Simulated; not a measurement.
## Decaying states in the gap of BrCl2F

Aim: relax a made-up compound, BrCl2F, and see how good a tunnel barrier it would be. It is built by putting F for part of the Br in the BrCl structure of space group Cmcm, with the volume rescaled by atomic radii. The parent structure comes from the Materials Project.

Program: an electronic-structure code. Level of theory: r2SCAN DFT, plane waves, PAW files, in the first sound run; inputs show where later runs differ. Results are calculated unless marked as measured.

Most raw output is cut from this account.

The structure was built from a prototype and need not be the compound's stable phase.

## (1) The starting structure

The structure is monoclinic, space group C2/m (No. 12). Conventional cell: a = 4.532 Å, b = 7.246 Å, c = 7.184 Å, α = 90.00°, β = 90.00°, γ = 90.00°. Nearest to Br lie 2 Cl at 2.22 Å. F has 2 Cl at 2.22 Å nearest. Nearest to Cl lie 1 Br at 2.22 Å and 1 F at 2.22 Å. It derives from BrCl. F for part of the Br in the BrCl structure of space group Cmcm. Farther neighbours and most contacts between anions are not listed.

## (2) Relaxing the new crystal

The substituted atoms don't fit the parent's cell, so cell and atoms relax together. A small smearing keeps the run stable in case the gap closes on the way.

Input file input.yaml:

```yaml
crystal:
  lattice:
    - [3.623064565, -2.2662203901, 0.0]
    - [3.623064565, 2.2662203901, 0.0]
    - [0.0, 0.0, 7.1844596211]
  atoms:
    - { symbol: Br, position: [0.0, 0.0, 0.0] }
    - { symbol: F, position: [0.0, 0.0, 0.5] }
    - { symbol: Cl, position: [0.286648, 0.713352, 0.25] }
    - { symbol: Cl, position: [0.713352, 0.286648, 0.75] }
kpoints:
  mp_grid: { grid: [6, 6, 4] }
scf:
  occupations: { method: gaussian, width: 0.03 }
hamiltonian:
  xc: r2scan
output:
  forces: true
  stress: true
relax:
  f_tol: 0.02
  max_steps: 60
  cell: {}
```

Command:

```sh
> dft run input.yaml --threads 2 --pin off --max-ram 4096MiB --backend cpu --events-out ev --progress --plain --runs-dir out
```

Wall time 40 s (2 threads of Intel Xeon 6975P-C (Granite Rapids), shared host); peak memory 0.72 GiB.

Step by step:

| step | energy less that of the first step (eV) | largest force component (eV/Å) | pressure (GPa) | volume (Å³) |
| --- | --- | --- | --- | --- |
| 1 | 0.0000 | 2.1572 | 1.09 | 117.98 |
| 2 | -0.3944 | 0.8797 | -0.51 | 113.32 |
| 3 | -0.4477 | 0.5608 | 1.56 | 105.76 |
| 4 | -0.4933 | 0.1203 | -0.16 | 106.47 |
| 5 | -0.4991 | 0.0389 | -0.13 | 104.21 |
| 6 | -0.5032 | 0.0328 | -0.02 | 100.33 |
| 7 | -0.5035 | 0.0140 | -0.02 | 100.65 |
| 8 | -0.5039 | 0.0135 | 0.01 | 100.68 |
| 9 | -0.5040 | 0.0052 | -0.01 | 100.67 |
| 10 | -0.5041 | 0.0014 | 0.00 | 100.63 |
| 11* | -0.5004 | 0.0015 | 0.01 | 100.63 |

Relaxation steps marked * repeat the geometry before them on a plane-wave basis chosen anew for their cell, so energy and pressure can jump there.

The run keeps the 4 symmetry operations that it works with, so distortions that break them were not tested.

| cell as run | before | after | change |
| --- | --- | --- | --- |
| a (Å) | 4.273 | 3.980 | -6.9 % |
| b (Å) | 4.273 | 3.980 | -6.9 % |
| c (Å) | 7.184 | 6.905 | -3.9 % |
| α (°) | 90.00 | 89.66 | -0.4 % |
| β (°) | 90.00 | 90.34 | +0.4 % |
| γ (°) | 64.05 | 66.91 | +4.5 % |
| volume (Å³/atom) | 29.49 | 25.16 | -14.7 % |

The atoms that moved most (Å, as changes of fractional coordinates times the final cell):

| atom | dx | dy | dz | length |
| --- | --- | --- | --- | --- |
| Cl3 | 0.000 | -0.093 | 0.232 | 0.250 |
| Cl4 | 0.000 | 0.093 | -0.232 | 0.250 |

Final coordinates:

```xyz
4
Lattice="3.3207 -2.1943 -0.0117 3.3207 2.1943 0.0117 0.0000 0.0372 6.9050" Properties=species:S:1:pos:R:3 pbc="T T T"
Br    0.0000    0.0000    0.0000
F     0.0000    0.0186    3.4525
Cl    3.3207    0.8527    1.9635
Cl    3.3207   -0.8155    4.9416
```

This step gave:

| Item | Value |
| --- | --- |
| free energy | -5766.9786 eV |
| Fermi energy | 1.195 eV |
| pressure | 0.008223 GPa |

The largest force component on a free atom ends at 0.0015 eV/Å.

## (3) Band edges

The energy window and the wavevectors of the next steps follow from the band edges, so these are searched first, off the mesh as well.

Input file input.yaml:

```yaml
crystal:
  lattice:
    - [3.3207400273, -2.19428836, -0.0117302561]
    - [3.3207400273, 2.19428836, 0.0117302561]
    - [0.0, 0.0371877119, 6.9050472033]
  atoms:
    - { symbol: Br, position: [0.0, 0.0, 0.0] }
    - { symbol: F, position: [0.0, 0.0, 0.5] }
    - { symbol: Cl, position: [0.3081032979, 0.6918967021, 0.2837013058] }
    - { symbol: Cl, position: [0.6918967021, 0.3081032979, 0.7162986942] }
kpoints:
  mp_grid: { grid: [6, 6, 4] }
  band_path: { path: [VBM, CBM], npoints: 30 }
scf:
  occupations: { method: fixed }
hamiltonian:
  xc: r2scan
output:
  eigenvalues: true
  write_potential: true
  write_density: true
  volumetric_format: npy
  elf: true
```

Run time: 13 s. Hardware: 2 threads; peak memory 0.58 GiB.

Numbers from this step:

```
Fermi energy        : 0.7306 eV
gap on the k-mesh   : 0.9287 eV
gap on path         : 0.9287 eV, by band count; negative where bands overlap
direct gap on path  : 1.109 eV
edge places on path : 0, 0.8580 1/A along the path
```

The electronic bands at the labelled points (eV, zero at the Fermi level (highest filled level under fixed occupations); v1 is the highest filled band, c1 the lowest empty one):

| point | v4 | v3 | v2 | v1 | c1 | c2 |
| --- | --- | --- | --- | --- | --- | --- |
| VBM | -1.46 | -1.41 | -0.71 | 0.00 | 1.11 | 3.30 |
| halfway | -1.57 | -1.42 | -0.66 | -0.48 | 1.15 | 2.85 |
| CBM | -1.63 | -1.38 | -1.00 | -0.61 | 0.93 | 2.33 |

Valence density in the ac plane of the conventional cell at fractional y = 0.000, with atoms of Br and F and Cl within 0.2 Å of it. It is the smooth field of the valence electrons, not physical close to the nuclei.

Values in e/Å³, 22 rows by 14 columns, each cell a mean:
```
 0  1  1  1  0  0  0  0  0  0  0  1  1  0
 1  1  1  0  0  0  0  0  0  0  0  1  1  1
 1  1  0  0  0  0  0  0  0  0  0  1  1  1
 0  0  0  0  0  0  0  0  1  1  1  1  1  0
 0  0  0  0  0  0  0  1  1  1  2  1  1  0
 0  0  0  0  0  0  0  1  2  1  1  2  1  0
 0  0  0  0  0  0  0  1  2  1  1  1  1  0
 0  0  0  0  0  0  0  1  1  1  1  1  1  0
 1  1  0  0  0  0  0  0  1  1  1  1  1  1
 6  3  1  0  0  0  0  0  0  0  0  0  1  4
12  6  1  0  0  0  0  0  0  0  0  1  3  9
 9  4  1  0  0  0  0  0  0  0  0  0  2  8
 2  1  1  1  1  1  0  0  0  0  0  0  1  2
 1  1  1  1  1  1  1  0  0  0  0  0  0  0
 0  1  1  1  1  1  1  1  0  0  0  0  0  0
 0  1  1  1  0  1  2  1  0  0  0  0  0  0
 0  1  1  2  1  1  1  1  0  0  0  0  0  0
 0  0  1  1  1  1  1  0  0  0  0  0  0  0
 1  1  1  1  1  1  0  0  0  0  0  0  0  0
 1  1  1  0  0  0  0  0  0  0  0  0  1  1
 1  1  1  0  0  0  0  0  0  0  0  1  1  1
 0  1  1  1  0  0  0  0  0  0  0  1  1  1
```
Columns run along a (4.4 Å), rows up along c (6.9 Å), edges of the conventional cell, whose origin can differ from the input's. Atoms in or near the plane, at fractional coordinates: Br at (0.00, 0.00), F at (0.00, 0.50), Cl at (0.31, 0.28), Cl at (0.69, 0.72).

Electrostatic potential energy in the ac plane of the conventional cell at fractional y = 0.000, with atoms of Br and F and Cl within 0.2 Å of it. With pseudopotentials it is smooth inside the atoms' cores, unlike the true potential.

Ten even steps from '_' (-66 eV) to '@' (8 eV), each cell a mean:
```
____==%%@@@@@@@@@@@@@@**..__
..--##@@@@@@@@@@@@@@@@%%==..
**##%%@@@@@@@@@@@@%%%%%%##**
%%@@@@@@@@@@@@@@##****##%%%%
@@@@@@@@@@@@@@##==::--==##@@
@@@@@@@@@@@@@@**--....--**@@
@@@@@@@@@@@@@@**--....--**@@
@@@@@@@@@@@@@@##==----++%%@@
%%@@@@@@@@@@@@@@##****##%%%%
--++@@@@@@@@@@@@@@@@@@@@##==
::==%%@@@@@@@@@@@@@@@@@@++::
::==%%@@@@@@@@@@@@@@@@@@**--
++##%%%%%%%%@@@@@@@@@@@@@@**
@@@@##++==++##@@@@@@@@@@@@@@
@@%%++::..::++%%@@@@@@@@@@@@
@@%%==::....==%%@@@@@@@@@@@@
@@%%++::..::++%%@@@@@@@@@@@@
@@%%##++==++##@@@@@@@@@@@@@@
%%%%%%%%%%%%@@@@@@@@@@@@@@%%
--++##%%@@@@@@@@@@@@@@@@##==
____++%%@@@@@@@@@@@@@@##--__
____--%%@@@@@@@@@@@@@@**..__
```
Columns run along a (4.4 Å; values clipped at the 3rd and 97th percentile), rows up along c (6.9 Å), edges of the conventional cell, whose origin can differ from the input's. Atoms in or near the plane, at fractional coordinates: Br at (0.00, 0.00), F at (0.00, 0.50), Cl at (0.31, 0.28), Cl at (0.69, 0.72).

ELF in the ac plane of the conventional cell at fractional y = 0.000, with atoms of Br and F and Cl within 0.2 Å of it. It is the smooth field of the valence electrons, not physical close to the nuclei.

Ten even steps from '_' (0.01) to '@' (0.91), each cell a mean:
```
__++@@@@**::______::++##++__
==%%@@@@**..____..::--++**==
##@@@@##--__..--++++++++++**
==++**--____--##%%%%%%%%**==
::....____::**%%%%####%%%%++
..________==%%@@%%++++##%%++
..________==%%@@%%++++####==
::::::____::##@@@@%%##%%**--
**##++..____==##%%%%##**==++
%%@@%%--____..--++++==--++##
**%%##--________......==####
**##++::::--::______..++%%%%
##++==++######==..____++%%%%
----**%%%%%%@@%%==____::==++
::++%%##**##@@@@**..______..
--##%%**--**@@@@##::________
--##%%##**##@@%%++..______..
--++%%%%%%%%%%##--____--==--
++++**######**==..__--##%%##
++++++====--::..__::##@@@@%%
..--**++--..______==%%@@@@==
__::##%%++..______==##@@**__
```
Columns run along a (4.4 Å), rows up along c (6.9 Å), edges of the conventional cell, whose origin can differ from the input's. Atoms in or near the plane, at fractional coordinates: Br at (0.00, 0.00), F at (0.00, 0.50), Cl at (0.31, 0.28), Cl at (0.69, 0.72).

The searched edges give 0.929 eV, as on the mesh.

## (4) Decaying states in the gap

This step: r2SCAN DFT, plane waves, PAW files; complex bands by layer matching along the plane's normal.

The same crystal is laid in a cell whose first two vectors span the (001) plane (indices of the standard conventional cell, whose axes can be ordered otherwise than in the bulk input). At fixed energy and wavevector in the plane the solver finds all kz, real and complex. A few wavevectors are listed, (0, 0), (-0.5, -0.5) and (-0.5, 0) in units of the plane's reciprocal vectors; the slowest state needn't be among them.

Input file input.yaml:

```yaml
crystal:
  lattice:
    - [3.980245386, 0.0, 0.0]
    - [1.560776967, 3.661465361, 0.0]
    - [-0.040851385, 0.061821815, 6.904749744]
  atoms:
    - { symbol: Br, position: [0.0, 0.0, 0.0] }
    - { symbol: F, position: [0.0, 0.0, 0.5] }
    - { symbol: Cl, position: [0.3081032979, 0.6918967021, 0.2837013058] }
    - { symbol: Cl, position: [0.6918967021, 0.3081032979, 0.7162986942] }
kpoints:
  mp_grid: { grid: [6, 6, 4] }
scf:
  occupations: { method: fixed }
hamiltonian:
  xc: r2scan
output:
  eigenvalues: true
  transmission:
    leads: [[0, 0]]
    kpoints: [[0.0, 0.0], [-0.5, -0.5], [-0.5, 0.0]]
    e_range: [-1.0, 1.93]
    de: 0.05
```

It took 22 s on 2 threads; peak memory 0.64 GiB.

This step gave:

| Property | Result |
| --- | --- |
| level to which the leads are filled | 0.4644 eV from the Fermi level |
| decay constant at the filling level, zone centre | 0.2544 Å⁻¹ |
| decay constant at the filling level, slowest listed point | 0.1205 Å⁻¹ |

K parallel (0, 0); values up to 1.5 1/Å, a degenerate pair printed once or twice; energies at which all values exceed this have no row. Table of Im kz of the slowest decaying states by energy, zero at the highest filled level on the SCF mesh:

| energy (eV) | decay 1 (Å⁻¹) | decay 2 (Å⁻¹) | decay 3 (Å⁻¹) | decay 4 (Å⁻¹) |
| --- | --- | --- | --- | --- |
| -1.000 | 0.148 | 0.259 | 0.643 | - |
| -0.800 | 0.180 | 0.333 | 0.663 | 1.47 |
| -0.600 | 0.221 | 0.355 | 0.679 | 1.44 |
| -0.400 | 0.245 | 0.306 | 0.693 | 1.40 |
| -0.200 | 0.192 | 0.258 | 0.705 | 1.37 |
| 0.000 | 0.265 | 0.504 | 0.714 | 1.32 |
| 0.200 | 0.264 | 0.652 | 0.722 | 1.28 |
| 0.400 | 0.257 | 0.729 | 0.775 | 1.22 |
| 0.600 | 0.242 | 0.734 | 0.912 | 1.13 |
| 0.800 | 0.212 | 0.737 | 1.04 | 1.46 |
| 1.000 | 0.0879 | 0.172 | 0.740 | 1.05 |
| 1.200 | 0.205 | 0.741 | 1.06 | 1.43 |
| 1.400 | 0.168 | 0.205 | 0.742 | 1.07 |
| 1.600 | 0.195 | 0.261 | 0.742 | 1.07 |
| 1.800 | 0.179 | 0.316 | 0.740 | 1.08 |

K parallel (-0.5, -0.5); values up to 1.5 1/Å, a degenerate pair printed once or twice; energies at which all values exceed this have no row. Table of Im kz of the slowest decaying states by energy, zero at the highest filled level on the SCF mesh:

| energy (eV) | decay 1 (Å⁻¹) | decay 2 (Å⁻¹) | decay 3 (Å⁻¹) | decay 4 (Å⁻¹) |
| --- | --- | --- | --- | --- |
| -1.000 | 0.0298 | 0.167 | 0.215 | 0.717 |
| -0.800 | 0.184 | 0.189 | 0.728 | - |
| -0.600 | 0.220 | 0.738 | - | - |
| -0.400 | 0.072 | 0.242 | 0.747 | - |
| -0.200 | 0.254 | 0.319 | 0.754 | - |
| 0.000 | 0.260 | 0.434 | 0.761 | - |
| 0.200 | 0.258 | 0.522 | 0.766 | - |
| 0.400 | 0.249 | 0.600 | 0.771 | 1.48 |
| 0.600 | 0.230 | 0.674 | 0.775 | 1.43 |
| 0.800 | 0.192 | 0.750 | 0.778 | 1.38 |
| 1.000 | 0.214 | 0.780 | 0.838 | 1.31 |
| 1.200 | 0.219 | 0.781 | 0.976 | 1.19 |
| 1.400 | 0.195 | 0.213 | 0.782 | 1.09 |
| 1.600 | 0.200 | 0.273 | 0.783 | 1.09 |
| 1.800 | 0.180 | 0.324 | 0.782 | 0.989 |

K parallel (-0.5, 0); values up to 1.5 1/Å, a degenerate pair printed once or twice; energies at which all values exceed this have no row. The Im kz of the slowest decaying states by energy, zero at the highest filled level on the SCF mesh:

| energy (eV) | decay 1 (Å⁻¹) | decay 2 (Å⁻¹) | decay 3 (Å⁻¹) | decay 4 (Å⁻¹) |
| --- | --- | --- | --- | --- |
| -1.00 | 0.171 | 0.387 | 0.980 | 1.24 |
| -0.90 | 0.158 | 0.382 | 1.01 | 1.23 |
| -0.75 | 0.0878 | 0.378 | 1.04 | 1.22 |
| -0.65 | 0.376 | 1.06 | 1.22 | - |
| -0.55 | 0.0412 | 0.375 | 1.07 | 1.21 |
| -0.40 | 0.0987 | 0.373 | 1.09 | 1.21 |
| -0.30 | 0.221 | 0.371 | 1.09 | 1.20 |
| -0.20 | 0.291 | 0.369 | 1.10 | 1.20 |
| -0.05 | 0.364 | 1.11 | 1.19 | - |
| 0.00 | 0.00429 | 0.374 | 1.11 | 1.19 |
| 0.05 | 0.0496 | 0.382 | 1.11 | 1.19 |
| 0.15 | 0.0820 | 0.372 | 0.422 | 1.11 |
| 0.30 | 0.108 | 0.367 | 0.465 | 1.12 |
| 0.40 | 0.117 | 0.364 | 0.489 | 1.12 |
| 0.50 | 0.123 | 0.360 | 0.510 | 1.12 |
| 0.60 | 0.124 | 0.357 | 0.529 | 1.12 |
| 0.75 | 0.119 | 0.351 | 0.554 | 1.12 |
| 0.85 | 0.109 | 0.347 | 0.569 | 1.12 |
| 0.95 | 0.0918 | 0.342 | 0.583 | 1.11 |
| 1.10 | 0.0226 | 0.334 | 0.602 | 1.11 |
| 1.20 | 0.328 | 0.613 | 1.11 | 1.15 |
| 1.30 | 0.321 | 0.623 | 1.11 | 1.14 |
| 1.45 | 0.310 | 0.637 | 1.11 | 1.14 |
| 1.55 | 0.301 | 0.645 | 1.10 | 1.13 |
| 1.65 | 0.291 | 0.652 | 1.10 | 1.13 |
| 1.80 | 0.0393 | 0.274 | 0.663 | 1.10 |
| 1.90 | 0.144 | 0.258 | 0.669 | 1.09 |

K parallel (-0.5, 0). The Re kz of states that move upwards by energy, zero at the highest filled level on the SCF mesh:

| energy (eV) | channel 1 (Å⁻¹) | channel 2 (Å⁻¹) |
| --- | --- | --- |
| -1.00 | 0.148 | - |
| -0.85 | 0.185 | - |
| -0.70 | -0.411 | 0.227 |
| -0.60 | - | - |
| -0.45 | -0.121 | 0.262 |
| -0.30 | 0.308 | - |
| -0.15 | 0.355 | - |
| -0.05 | 0.396 | - |
| 0.00 | - | - |
| 0.10 | - | - |
| 0.25 | - | - |
| 0.40 | - | - |
| 0.50 | - | - |
| 0.65 | - | - |
| 0.80 | - | - |
| 0.95 | - | - |
| 1.05 | - | - |
| 1.20 | -0.379 | - |
| 1.35 | -0.313 | - |
| 1.50 | -0.249 | - |
| 1.60 | -0.201 | - |
| 1.75 | -0.0968 | - |
| 1.90 | - | - |

At the listed wavevectors the last open channel is at -0.05 eV and the next at +0.95 eV on the grid. At +0.45 eV, the grid energy nearest the filling level (the middle of the gap on the SCF mesh), the slowest state at the listed wavevectors decays with κ = 0.120 Å⁻¹, its amplitude falling by e over 8.3 Å. Through 1 nm of this crystal that state's transmission falls by exp(−2 × 0.120 Å⁻¹ × 10 Å) = 0.090.

## (5) Decay over the two-dimensional zone

The listed points could miss the slowest state, so one energy near mid-gap is solved on a mesh of 8×8.

Changes to input.yaml since step 4:

```diff
@@ -18,6 +18,2 @@
   eigenvalues: true
-  transmission:
-    leads: [[0, 0]]
-    kpoints: [[0.0, 0.0], [-0.5, -0.5], [-0.5, 0.0]]
-    e_range: [-1.0, 1.93]
-    de: 0.05
+  transmission: { leads: [[0, 0]], kmesh: [8, 8], e_range: [0.46, 0.47], de: 0.05 }
```

It took 11 s on 2 threads; peak memory 0.71 GiB; 19 s of CPU time.

Numbers from this step:

```yaml
least_decay_constant_on_the_mesh: 0.1179 Å⁻¹
```

Slowest decay constant (1/Å; 0 where a channel is open) over k1 and k2. At 0.4600 eV from the Fermi level.

Ten even steps from '_' (0.118) to '@' (0.272):
```
@@**..__..**@@%%
**..__..**@@@@@@
..__..**@@@@@@**
__..**@@%%@@**..
..**@@@@@@**..__
**@@@@@@**..__..
@@%%@@**..__..**
%%@@**..__..**@@
```
Columns: k1 (b1) from -0.5 to 0.375; rows upwards: k2 (b2) from -0.5 to 0.375.

The least value on the mesh is 0.118 Å⁻¹ at +0.46 eV. At that energy the listed points give about 0.121 Å⁻¹ by interpolation, so the mesh holds no clearly slower state.

(Part 1 of 2 ends here.)

[Logs are printed without paths, hosts, clocks, repeated set-up lines and the standing remarks that a program may print on its own settings, such as how far it seeks lower states.]

[Hosts, paths, dates, database ids (printed as entryN), source tags and the programs' standing remarks are cut or masked in the printed files.]
